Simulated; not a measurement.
**Au-Zn-Zn-Au stack of (100) layers: electron–phonon coupling and resistivity**

Wanted: the electron–phonon coupling λ, α²F(ω) and the phonon-limited resistivity of Au-Zn-Zn-Au stack of (100) layers, on meshes from cheap to dear.

Main program and level: unnamed code; DFT PBEsol, scalar-relativistic, plane waves, PAW; PAW set soft_1.

**1. The starting structure**

The cell holds 4 atoms: 2 Au and 2 Zn. Cell: a = 2.776 Å, b = 2.776 Å, c = 16.889 Å, α = 90.0°, β = 90.0°, γ = 90.0°. Vacuum lies along c.

**2. Relaxation**

Lattice constant and positions set the bands and the force constants, so the cell is relaxed first.

Contents of input.yaml:

```yaml
crystal:
  lattice:
    - [2.77596, 0.0, 0.0]
    - [0.0, 2.77596, 0.0]
    - [0.0, 0.0, 16.8887]
  atoms:
    - { symbol: Au, position: [0.0, 0.0, 0.32566162] }
    - { symbol: Zn, position: [0.5, 0.5, 0.44188721] }
    - { symbol: Zn, position: [0.0, 0.0, 0.55811279] }
    - { symbol: Au, position: [0.5, 0.5, 0.67433838] }
  periodic: [true, true, false]
kpoints:
  mp_grid: { grid: [10, 10, 1] }
hamiltonian:
  xc: pbesol
  pseudopotentials: { kind: paw, paw: { folder: soft_1 }, xc_functional: pbe }
scf:
  occupations: { method: gaussian, width: 0.1 }
output:
  forces: true
  stress: true
  eigenvalues: true
relax:
  adjacent_minimum: "off"
  f_tol: 0.005
  max_steps: 80
  cell: { stress_2d_tol: 0.02 }
```

Started as:

```sh
$ dft run input.yaml --threads 4 --pin off --max-ram 12288MiB --backend cpu --events-out ev --progress --plain --runs-dir out
```

Numbers of over 12 decimals in the logs are rounded to 6 here.

The log of the run:

```text
Warning: crystal.periodic: the lattice vector that does not repeat stood 0.000° off the slab's normal, 16.889 Å along it as the deck builds it. The run solves the slab on a vector along the normal, 35.577 Å long, with every atom where it was (on the deck's vector they left 11.00 Å outside them, and the widest stretch free of ions among them is 1.96 Å). A fractional position that the run reports is one of the run's ce [...]
crystal.periodic: the lattice vector that does not repeat stood 0.000° off the slab's normal, 16.889 Å along it as the deck builds it. The run solves the slab on a vector along the normal, 35.577 Å long, with every atom where it was (on the deck's vector they left 11.00 Å outside them, and the widest stretch free of ions among them is 1.96 Å). A fractional position that the run reports is one of the run's cell, which [...]
Engine: dft, aarch64-unknown-linux-gnu
Pseudopotentials: kind: paw
Pseudopotential: Au, paw, valence charge 19, recommended cutoff 420 eV (normal), soft_1/Au.paw
Pseudopotential: Zn, paw, valence charge 12, recommended cutoff 420 eV (normal), soft_1/Zn.paw
Functional definition: PBEsol
  exchange = pbesol_x
  correlation = pbesol_c
Crystal: 4 atoms, lattice volume = 274.158 Å³
Basis set: ecut = 420 eV, 5475 PW (Γ), exchange–correlation on 40×40×480 points (8 copies of the dense FFT grid, shifted against one another)
Bands: 38, of which v1, the nominal top of the filled ones, is band 31 counted from 1 (30 counted from 0)
Symmetry: 16 space group operations
Space group: P4/nmm (ITA 129), of the structure as read, at distance tolerance 6.5e-5 Å
k-points: 21 of 100
Non-local potential: Au, projectors of the file, l = 0: 3, l = 1: 2, l = 2: 2, l = 3: 1
Non-local potential: Zn, projectors of the file, l = 0: 2, l = 1: 2, l = 2: 3, l = 3: 1
PAW form: soft (Blöchl's): semilocal exchange-correlation on the pseudo side does not see the compensation charge
PAW frozen core: Au, regenerated for the run's functional, and the local potential with it (the file was generated under x = pbe(κ = 0.804, μ = 0.219515), c = pbe(β = 0.066725))
PAW frozen core: Zn, regenerated for the run's functional, and the local potential with it (the file was generated under x = pbe(κ = 0.804, μ = 0.219515), c = pbe(β = 0.066725))
PAW one-centre angular grid: Au, 590 points (default); XC on 64 Gauss nodes
PAW one-centre angular grid: Zn, 590 points (default); XC on 64 Gauss nodes
Initial density: superposition of atomic densities (neutral atoms: chi_scale 0, normalization atom)
Initial wavefunctions: pseudopotential atomic-orbital guess
Functional: x = pbesol(κ = 0.804, μ = 0.123457), c = pbesol(β = 0.046)
SCF iter   1: F=—  HF=-32579.945957 eV  |F-HF|=—  |Δ(HF+E_count)|=         —  Δρ=3.38e-2  dr2=3.26e0  ethr=3.10e-3  ⟨swp⟩=17.7  Hψ=6728  notcnv=0  defer=3
preconditioner: auto → LDOS  [insulator: Δε(μ)=0.113 eV  Ē_g=9.371 eV  σ=0.100 eV  W_gap=0.58  n_scr=24 (ndim 8)  ℏωp=15.2 eV  f_vac=0.728  D(μ)=1.45/eV (n_scr^D=10)  ε∞_Penn≈3.6  β→1.0]
SCF iter   2: F=—  HF=-32580.336254 eV  |F-HF|=—  |Δ(HF+E_count)|=   3.90e-1  Δρ=4.43e-2  dr2=3.56e0  ethr=3.10e-3  ⟨swp⟩=4.0  Hψ=2353  notcnv=0  defer=49
SCF iter   3: F=—  HF=-32579.008433 eV  |F-HF|=—  |Δ(HF+E_count)|=    1.33e0  Δρ=6.38e-3  dr2=8.73e-2  ethr=3.10e-3  ⟨swp⟩=3.2  Hψ=2053  notcnv=0  defer=48
SCF iter   4: F=—  HF=-32579.009237 eV  |F-HF|=—  |Δ(HF+E_count)|=   8.04e-4  Δρ=4.27e-3  dr2=3.71e-2  ethr=1.41e-4  ⟨swp⟩=3.0  Hψ=2040  notcnv=0  defer=48
SCF iter   5: F=—  HF=-32579.002366 eV  |F-HF|=—  |Δ(HF+E_count)|=   6.87e-3  Δρ=1.05e-3  dr2=2.91e-3  ethr=5.98e-5  ⟨swp⟩=2.6  Hψ=1522  notcnv=0  defer=48
SCF iter   6: F=—  HF=-32579.002336 eV  |F-HF|=—  |Δ(HF+E_count)|=   2.99e-5  Δρ=3.57e-4  dr2=2.71e-4  ethr=4.69e-6  ⟨swp⟩=3.6  Hψ=1891  notcnv=0  defer=48
SCF iter   7: F=—  HF=-32579.002293 eV  |F-HF|=—  |Δ(HF+E_count)|=   4.27e-5  Δρ=6.25e-5  dr2=1.96e-5  ethr=4.37e-7  ⟨swp⟩=3.0  Hψ=1728  notcnv=0  defer=48
SCF iter   8: F=—  HF=-32579.002224 eV  |F-HF|=—  |Δ(HF+E_count)|=   6.95e-5  Δρ=1.63e-5  dr2=6.33e-7  ethr=3.17e-8  ⟨swp⟩=3.4  Hψ=1824  notcnv=0  defer=48
SCF iter   9: F=—  HF=-32579.002226 eV  |F-HF|=—  |Δ(HF+E_count)|=   1.80e-6  Δρ=1.24e-5  dr2=2.06e-7  ethr=1.61e-10  ⟨swp⟩=22.1  Hψ=6449  notcnv=0
iter 10 did not close the SCF: its close was put off until two iterations running show no level that it waits for move by more than its bar (scf_convergence_deferred on its scf_iter line)
SCF iter  10: F=-32579.002226 eV  HF=-32579.002226 eV  |F-HF|=7.08e-9  |Δ(HF+E_count)|=   6.34e-8  Δρ=1.75e-6  dr2=1.30e-8  ethr=1.61e-10  ⟨swp⟩=8.5  Hψ=3859  notcnv=0
SCF iter  11: F=-32579.002226 eV  HF=-32579.002226 eV  |F-HF|=1.06e-9  |Δ(HF+E_count)|=   3.25e-9  Δρ=4.36e-7  dr2=5.06e-10  ethr=2.09e-11  ⟨swp⟩=5.0  Hψ=3334  notcnv=0
SCF 1 converged in 11 iterations: F = -32579.002226 eV  dr2 = 5.06e-10
  greatest PAW one-centre occupation: 1.000 electrons in one spin orbital (limit 2), on the Au atom at site 3 (counted from 0), in its partial waves of l = 0
relax step   1: F+E_penalty+E_count = -32579.00222569 eV  Δ(F+E_penalty+E_count) = +0.000e0 eV  max|allowed force component| = 4.087e-1 eV/Å  Δτ_max = 0.0000 Å  P = -3.962 N/m  Ω = 274.158 Å³  fix = [c, alpha, beta]  reactions: c +0.000 N/m  (11 SCF iters, dr2 threshold 1.00e-7 eV, accepted)
Crystal: 4 atoms, lattice volume = 268.658 Å³
Basis set: ecut = 420 eV, 5363 PW (Γ), exchange–correlation on 40×40×480 points (8 copies of the dense FFT grid, shifted against one another)
Initial density: handed on by an earlier stage of this run
Initial wavefunctions: those handed on with the density
iter 1 solved again at ethr=2.22e-4 eV; its pass at ethr=3.10e-3 eV (dr2=1.38e-1 eV) is discarded
SCF iter   1: F=—  HF=-32579.109791 eV  |F-HF|=—  |Δ(HF+E_count)|=         —  Δρ=7.53e-3  dr2=1.42e-1  ethr=2.22e-4  ⟨swp⟩=2.7  Hψ=5982  notcnv=0
preconditioner: auto → LDOS  [metal: Δε(μ)=0.078 eV  Ē_g=10.372 eV  σ=0.100 eV  W_gap=0.41  n_scr=24 (ndim 8)  ℏωp=15.4 eV  f_vac=0.735  D(μ)=1.89/eV (n_scr^D=12)  β→1.0]
SCF iter   2: F=—  HF=-32579.111737 eV  |F-HF|=—  |Δ(HF+E_count)|=   1.95e-3  Δρ=6.48e-3  dr2=2.35e-1  ethr=2.22e-4  ⟨swp⟩=3.0  Hψ=1896  notcnv=0
SCF iter   3: F=—  HF=-32579.069331 eV  |F-HF|=—  |Δ(HF+E_count)|=   4.24e-2  Δρ=9.31e-4  dr2=5.19e-3  ethr=2.22e-4  ⟨swp⟩=3.3  Hψ=2033  notcnv=0  defer=33
SCF iter   4: F=—  HF=-32579.070154 eV  |F-HF|=—  |Δ(HF+E_count)|=   8.23e-4  Δρ=1.49e-3  dr2=3.99e-3  ethr=8.36e-6  ⟨swp⟩=3.3  Hψ=1896  notcnv=0  defer=37
[...]
SCF iter   2: F=—  HF=-32579.080489 eV  |F-HF|=—  |Δ(HF+E_count)|=   6.82e-6  Δρ=1.20e-3  dr2=7.10e-3  ethr=7.99e-6  ⟨swp⟩=2.9  Hψ=1725  notcnv=0
SCF iter   3: F=—  HF=-32579.079167 eV  |F-HF|=—  |Δ(HF+E_count)|=   1.32e-3  Δρ=1.57e-4  dr2=1.38e-4  ethr=7.99e-6  ⟨swp⟩=3.7  Hψ=1958  notcnv=0
SCF iter   4: F=—  HF=-32579.079123 eV  |F-HF|=—  |Δ(HF+E_count)|=   4.37e-5  Δρ=2.34e-4  dr2=9.79e-5  ethr=2.23e-7  ⟨swp⟩=3.2  Hψ=1823  notcnv=0
SCF iter   5: F=—  HF=-32579.079090 eV  |F-HF|=—  |Δ(HF+E_count)|=   3.26e-5  Δρ=3.40e-5  dr2=5.02e-6  ethr=1.58e-7  ⟨swp⟩=2.8  Hψ=1360  notcnv=0
SCF iter   6: F=—  HF=-32579.079094 eV  |F-HF|=—  |Δ(HF+E_count)|=   3.26e-6  Δρ=1.72e-5  dr2=8.58e-7  ethr=8.09e-9  ⟨swp⟩=3.3  Hψ=1861  notcnv=0
iter 7 did not close the SCF: its close was put off until two iterations running show no level that it waits for move by more than its bar (scf_convergence_deferred on its scf_iter line)
SCF iter   7: F=-32579.079094 eV  HF=-32579.079094 eV  |F-HF|=1.01e-7  |Δ(HF+E_count)|=   8.31e-8  Δρ=5.23e-6  dr2=5.10e-8  ethr=6.45e-10  ⟨swp⟩=13.6  Hψ=5366  notcnv=0
SCF iter   8: F=-32579.079094 eV  HF=-32579.079094 eV  |F-HF|=2.42e-8  |Δ(HF+E_count)|=   1.02e-7  Δρ=1.50e-6  dr2=4.87e-9  ethr=8.23e-11  ⟨swp⟩=5.4  Hψ=3712  notcnv=0
SCF 3 converged in 8 iterations: F = -32579.079094 eV  dr2 = 4.87e-9
relax step   3: F+E_penalty+E_count = -32579.07909377 eV  Δ(F+E_penalty+E_count) = -1.028e-2 eV  max|allowed force component| = 5.187e-2 eV/Å  Δτ_max = 0.0251 Å  P = -0.037 N/m  Ω = 271.342 Å³  energy of the carried Pulay correction = +3.534e-4 eV  fix = [c, alpha, beta]  reactions: c +0.000 N/m  (8 SCF iters, dr2 threshold 4.00e-7 eV, accepted)
[...]
relax step   4: F+E_penalty+E_count = -32579.07975454 eV  Δ(F+E_penalty+E_count) = -6.608e-4 eV  max|allowed force component| = 1.620e-2 eV/Å  Δτ_max = 0.0106 Å  P = +0.013 N/m  Ω = 271.737 Å³  energy of the carried Pulay correction = +3.034e-4 eV  fix = [c, alpha, beta]  reactions: c +0.000 N/m  (8 SCF iters, dr2 threshold 1.68e-7 eV, accepted)
[...]
relax step   5: F+E_penalty+E_count = -32579.07981466 eV  Δ(F+E_penalty+E_count) = -6.012e-5 eV  max|allowed force component| = 1.382e-3 eV/Å  Δτ_max = 0.0062 Å  P = +0.013 N/m  Ω = 272.048 Å³  energy of the carried Pulay correction = +2.642e-4 eV  fix = [c, alpha, beta]  reactions: c +0.000 N/m  (9 SCF iters, dr2 threshold 1.64e-8 eV, accepted)
Initial wavefunctions: pseudopotential atomic-orbital guess (no wavefunctions were taken with the density)
iter 1 solved again at ethr=4.32e-6 eV; its pass at ethr=3.10e-3 eV (dr2=2.68e-3 eV) is discarded
SCF iter   1: F=—  HF=-32579.079602 eV  |F-HF|=—  |Δ(HF+E_count)|=         —  Δρ=1.29e-5  dr2=2.55e-7  ethr=4.32e-6  ⟨swp⟩=4.7  Hψ=9799  notcnv=0
eigensolver tolerance schedule: the retry pair's looser diagonalisation over-reported the residual by 10510.48 of it (diagonalisation noise at an unbounded share of the residual, at the tolerance the schedule requests for it); recorded, not acted on — ethr = c·dr2/N_el stays at c = 1.0e-1
preconditioner: auto → LDOS  [metal: Δε(μ)=0.068 eV  Ē_g=10.313 eV  σ=0.100 eV  W_gap=0.34  n_scr=24 (ndim 8)  ℏωp=15.3 eV  f_vac=0.736  D(μ)=1.96/eV (n_scr^D=12)  β→1.0]
SCF iter   2: F=—  HF=-32579.079535 eV  |F-HF|=—  |Δ(HF+E_count)|=   6.67e-5  Δρ=2.03e-5  dr2=7.56e-7  ethr=4.11e-10  ⟨swp⟩=6.7  Hψ=3723  notcnv=0
SCF iter   3: F=—  HF=-32579.079535 eV  |F-HF|=—  |Δ(HF+E_count)|=   1.49e-7  Δρ=1.51e-5  dr2=3.13e-7  ethr=4.11e-10  ⟨swp⟩=3.2  Hψ=1732  notcnv=0
SCF iter   4: F=—  HF=-32579.079535 eV  |F-HF|=—  |Δ(HF+E_count)|=   7.85e-8  Δρ=2.62e-6  dr2=1.11e-8  ethr=4.11e-10  ⟨swp⟩=2.4  Hψ=1250  notcnv=0
SCF iter   5: F=—  HF=-32579.079535 eV  |F-HF|=—  |Δ(HF+E_count)|=   1.39e-8  Δρ=6.65e-7  dr2=7.46e-10  ethr=1.79e-11  ⟨swp⟩=3.6  Hψ=2026  notcnv=0
SCF iter   6: F=—  HF=-32579.079535 eV  |F-HF|=—  |Δ(HF+E_count)|=   4.23e-9  Δρ=1.30e-7  dr2=9.37e-11  ethr=1.20e-12  ⟨swp⟩=3.0  Hψ=1679  notcnv=0
SCF iter   7: F=—  HF=-32579.079535 eV  |F-HF|=—  |Δ(HF+E_count)|=   2.00e-9  Δρ=3.24e-8  dr2=1.44e-11  ethr=1.00e-12  ⟨swp⟩=1.6  Hψ=1037  notcnv=0
SCF iter   8: F=-32579.079535 eV  HF=-32579.079535 eV  |F-HF|=2.66e-10  |Δ(HF+E_count)|=  3.46e-10  Δρ=2.17e-8  dr2=6.84e-13  ethr=1.00e-12  ⟨swp⟩=14.5  Hψ=6965  notcnv=0
SCF 6 converged in 8 iterations: F = -32579.079535 eV  dr2 = 6.84e-13
relax step   6: F+E_penalty+E_count = -32579.07953458 eV  Δ(F+E_penalty+E_count) = +2.801e-4 eV  max|allowed force component| = 1.350e-3 eV/Å  Δτ_max = 0.0000 Å  P = +0.015 N/m  Ω = 272.048 Å³  fix = [c, alpha, beta]  reactions: c +0.000 N/m  stress off target by 1.50e-2 N/m on what of the cell is left free  SCF on the basis re-selected at this cell (its energy is not comparable with the rows above)  (8 SCF iters)
basis re-selected at this cell: Δ(F+E_penalty+E_count) = +2.801e-4 eV, ΔP = +0.002 N/m vs the last step (what re-selecting the basis moved, of the pressure what is left beyond the Pulay correction that the steps carried, after the strain that the cell walked since its last selection, with what the two solves' SCF thresholds leave and, on support functions, any second-order correction that the steps lacked; it is no m [...]
SCF converged after 8 iterations
Free energy (F): -32579.079535 eV
Harris-Foulkes:  -32579.079535 eV  (|F-HF|=2.66e-10)
Internal energy: -32579.069747 eV  (E = F + TS)
E sigma→0 (E₀):  -32579.074641 eV
Entropy (-TS):   -0.009787 eV (-2.447 meV/atom)
Fermi energy:    -5.035063 eV
--- Per-component energies (eV) ---
  E_band       = -1676.317560
  E_kinetic    = 1452.330555
  E_local      = -291804.069490  (includes V_loc(G=0)·N_el)
  E_nonlocal   = 1838.761979
  E_hartree    = 144546.308293
  E_xc         = -584.420988
  E_vxc        = -625.655830  (∫ρ·V_xc dr)
  E_paw        = -22897.119465  (= ΣΔE_a)
  E_vpaw       = -1630.304036  (= ΣTr[D̂ρ^β])
  E_aug_tail   = 0.002537  (compensation charges beyond the density's cutoff)
  E_ewald      = 134866.923067
  E_core_change = 2.213766  (= ΣΔE_core)
  E_smearing   = -0.009787  (= −TS)
  E_closure    = -0.000000  (closes the sum)
  Σ components = -32579.079535   (vs F -32579.079535, Δ=0.00e0)
--- Forces (eV/Å), atoms counted from 1 ---
  atom   1  Au     0.00000000     0.00000000     0.00046734
  atom   2  Zn    -0.00000000     0.00000000    -0.00134982
  atom   3  Zn    -0.00000000     0.00000000     0.00134982
  atom   4  Au     0.00000000     0.00000000    -0.00046734
  max |Σ_I F_I| component: 1.08e-19 eV/Å
--- 2D stress c σ (N/m, compression-positive) ---
        0.015032       0.000000       0.000000
        0.000000       0.015032       0.000000
        0.000000       0.000000       0.000000
  P = ½ c Tr σ = 0.0150 N/m
--- Band table (eV; the first three rows and the last of 21) ---
  k-point 0: bands = [... 27 lower, -8.0487, -8.0487, -7.2701, -7.2696, -6.2931, -4.3468, -0.2589 (-0.2712°), -0.0584 (-0.1001°), ... 3 higher]
  k-point 1: bands = [... 27 lower, -8.0640, -8.0296, -7.4184, -7.4163, -5.8731, -3.8905, -0.0829 (-0.0937°), 0.1438 (0.1007°), ... 3 higher]
  k-point 2: bands = [... 27 lower, -7.9987, -7.9796, -7.7824, -7.7765, -5.0225, -2.8221, -0.8074 (-0.8074°), 0.4940 (0.4841°), ... 3 higher]
  k-point 20: bands = [... 27 lower, -6.1513, -4.6325, -4.6325, -2.2807, -2.2807, -1.9582, -1.9582, 0.6715, ... 3 higher]
  ° read free of the cell's end (the report's vacuum.weakly_bound_levels)
--- Relaxed structure (5 steps of the walk, 5 accepted, 1 SCFs on fresh bases) ---
  F+E_penalty+E_count = -32579.07953458 eV   max|allowed force component| = 1.350e-3 eV/Å   (the final SCF, on the basis selected at the relaxed cell)
  cell:  # Å, volume = 272.0479 Å³
    - [2.765258, 0, 0.0]
    - [0, 2.765258, 0.0]
    - [0.0, 0.0, 35.577394393224]
  atoms:
    - { symbol: Au, position: [0, 0, 0.158985] }
    - { symbol: Zn, position: [0.5, 0.5, 0.211902] }
    - { symbol: Zn, position: [0, 0, 0.262802] }
    - { symbol: Au, position: [0.5, 0.5, 0.315718] }
```

Wall time 36 s (4 threads of Arm Neoverse V1, shared host); peak memory 0.71 GiB; 2.3 min of CPU time.

Relaxation path:

```csv
step,energy less that of the first step (eV),largest force component (eV/Å),volume (Å³)
1,0.0000,0.4087,274.16
2,-0.0666,0.2132,268.66
3,-0.0769,0.0519,271.34
4,-0.0775,0.0162,271.74
5,-0.0776,0.0014,272.05
6*,-0.0773,0.0014,272.05
```

Relaxation steps marked * repeat the geometry before them on a plane-wave basis chosen anew for their cell, so energy and pressure can jump there.

The run keeps the 16 symmetry operations that it works with, so distortions that break them were not tested.

```csv
cell as run,before,after,change
a (Å),2.776,2.765,-0.4 %
b (Å),2.776,2.765,-0.4 %
```

The atoms that moved most (Å, along periodic axes as changes of fractional coordinates times the final cell, across vacuum about the mean position):

```csv
atom,dx,dy,dz,length
Au4,0.000,0.000,-0.156,0.156
Au1,0.000,0.000,0.156,0.156
Zn2,0.000,0.000,0.076,0.076
Zn3,0.000,0.000,-0.076,0.076
```

Final coordinates:

```xyz
4
Lattice="2.7653 0.0000 0.0000 0.0000 2.7653 0.0000 0.0000 0.0000 35.5774" Properties=species:S:1:pos:R:3
Au    0.0000    0.0000    5.6563
Zn    1.3826    1.3826    7.5389
Zn    0.0000    0.0000    9.3498
Au    1.3826    1.3826   11.2324
```

This step gave:

* metallic on mesh: yes
* gap on the k-mesh: 0 eV

The relaxation ends with a largest force component of 0.0014 eV/Å.

**3. Tight relaxation**

Phonons are second derivatives about the minimum, so the remaining forces must be small: the thresholds are tightened.

input.yaml, the sections that differ from step 2:

```yaml
crystal:
  lattice:
    - [2.7652578037, 0.0, 0.0]
    - [0.0, 2.7652578037, 0.0]
    - [0.0, 0.0, 35.5773943932]
  atoms:
    - { symbol: Au, position: [0.0, 0.0, 0.1589851154] }
    - { symbol: Zn, position: [0.5, 0.5, 0.2119015379] }
    - { symbol: Zn, position: [0.0, 0.0, 0.2628015787] }
    - { symbol: Au, position: [0.5, 0.5, 0.3157180013] }
  periodic: [true, true, false]
kpoints:
  mp_grid: { grid: [9, 9, 1] }
scf:
  occupations: { method: methfessel_paxton, width: 0.2 }
relax:
  adjacent_minimum: "off"
  f_tol: 0.001
  max_steps: 60
  cell: { stress_2d_tol: 0.002 }
# hamiltonian, output: as in step 2
```

The log of the run:

```text
[the first part of the log is left out]
  E_ewald      = 135410.560856
  E_core_change = 2.213766  (= ΣΔE_core)
  E_smearing   = -0.004443  (= −TS)
  E_closure    = -0.000000  (closes the sum)
  Σ components = -32579.069263   (vs F -32579.069263, Δ=0.00e0)
--- Forces (eV/Å), atoms counted from 1 ---
  atom   1  Au     0.00000000     0.00000000    -0.00002566
  atom   2  Zn     0.00000000     0.00000000     0.00001231
  atom   3  Zn     0.00000000     0.00000000    -0.00001231
  atom   4  Au     0.00000000     0.00000000     0.00002566
[...]
P = ½ c Tr σ = 0.0016 N/m
--- Band table (eV; the first three rows and the last of 15) ---
[...]
° read free of the cell's end (the report's vacuum.weakly_bound_levels)
--- Relaxed structure (6 steps of the walk, 6 accepted, 1 SCFs on fresh bases) ---
[...]
cell:  # Å, volume = 269.3334 Å³
    - [2.751428, 0, 0.0]
    - [0, 2.751428, 0.0]
    - [0.0, 0.0, 35.5773943932]
  atoms:
    - { symbol: Au, position: [0, 0, 0.157848] }
    - { symbol: Zn, position: [0.5, 0.5, 0.211176] }
    - { symbol: Zn, position: [0, 0, 0.263527] }
    - { symbol: Au, position: [0.5, 0.5, 0.316855] }
```

Elapsed: 29 s, on 4 threads; peak memory 0.7 GiB.

Step by step:

```csv
step,energy less that of the first step (eV),largest force component (eV/Å),volume (Å³)
1,0.0000,0.0846,272.05
2,-0.0031,0.0479,270.33
3,-0.0041,0.0149,269.60
4,-0.0042,0.0038,269.16
5,-0.0042,0.0001,269.32
6,-0.0042,0.0000,269.33
7,-0.0038,0.0000,269.33
```

The log counts 1 steps on a newly chosen plane-wave basis, not all of them marked here; energy and pressure can jump at such steps.

```csv
cell as run,before,after,change
a (Å),2.765,2.751,-0.5 %
b (Å),2.765,2.751,-0.5 %
```

The atoms that moved most (Å, along periodic axes as changes of fractional coordinates times the final cell, across vacuum about the mean position):

```csv
atom,dx,dy,dz,length
Au1,0.000,0.000,-0.040,0.040
Au4,0.000,0.000,0.040,0.040
Zn2,0.000,0.000,-0.026,0.026
Zn3,0.000,0.000,0.026,0.026
```

The relaxed structure:

```xyz
4
Lattice="2.7514 0.0000 0.0000 0.0000 2.7514 0.0000 0.0000 0.0000 35.5774" Properties=species:S:1:pos:R:3
Au    0.0000    0.0000    5.6158
Zn    1.3757    1.3757    7.5131
Zn    0.0000    0.0000    9.3756
Au    1.3757    1.3757   11.2729
```

The relaxation ends with a largest force component of 2.6e-5 eV/Å.

[end of part 1 of 3]

[Logs are printed without paths, hosts, clocks, repeated set-up lines and the standing remarks that a program may print on its own settings, such as how far it seeks lower states.]

[Hosts, paths, dates, database ids (printed as entryN), source tags and the programs' standing remarks are cut or masked in the printed files.]
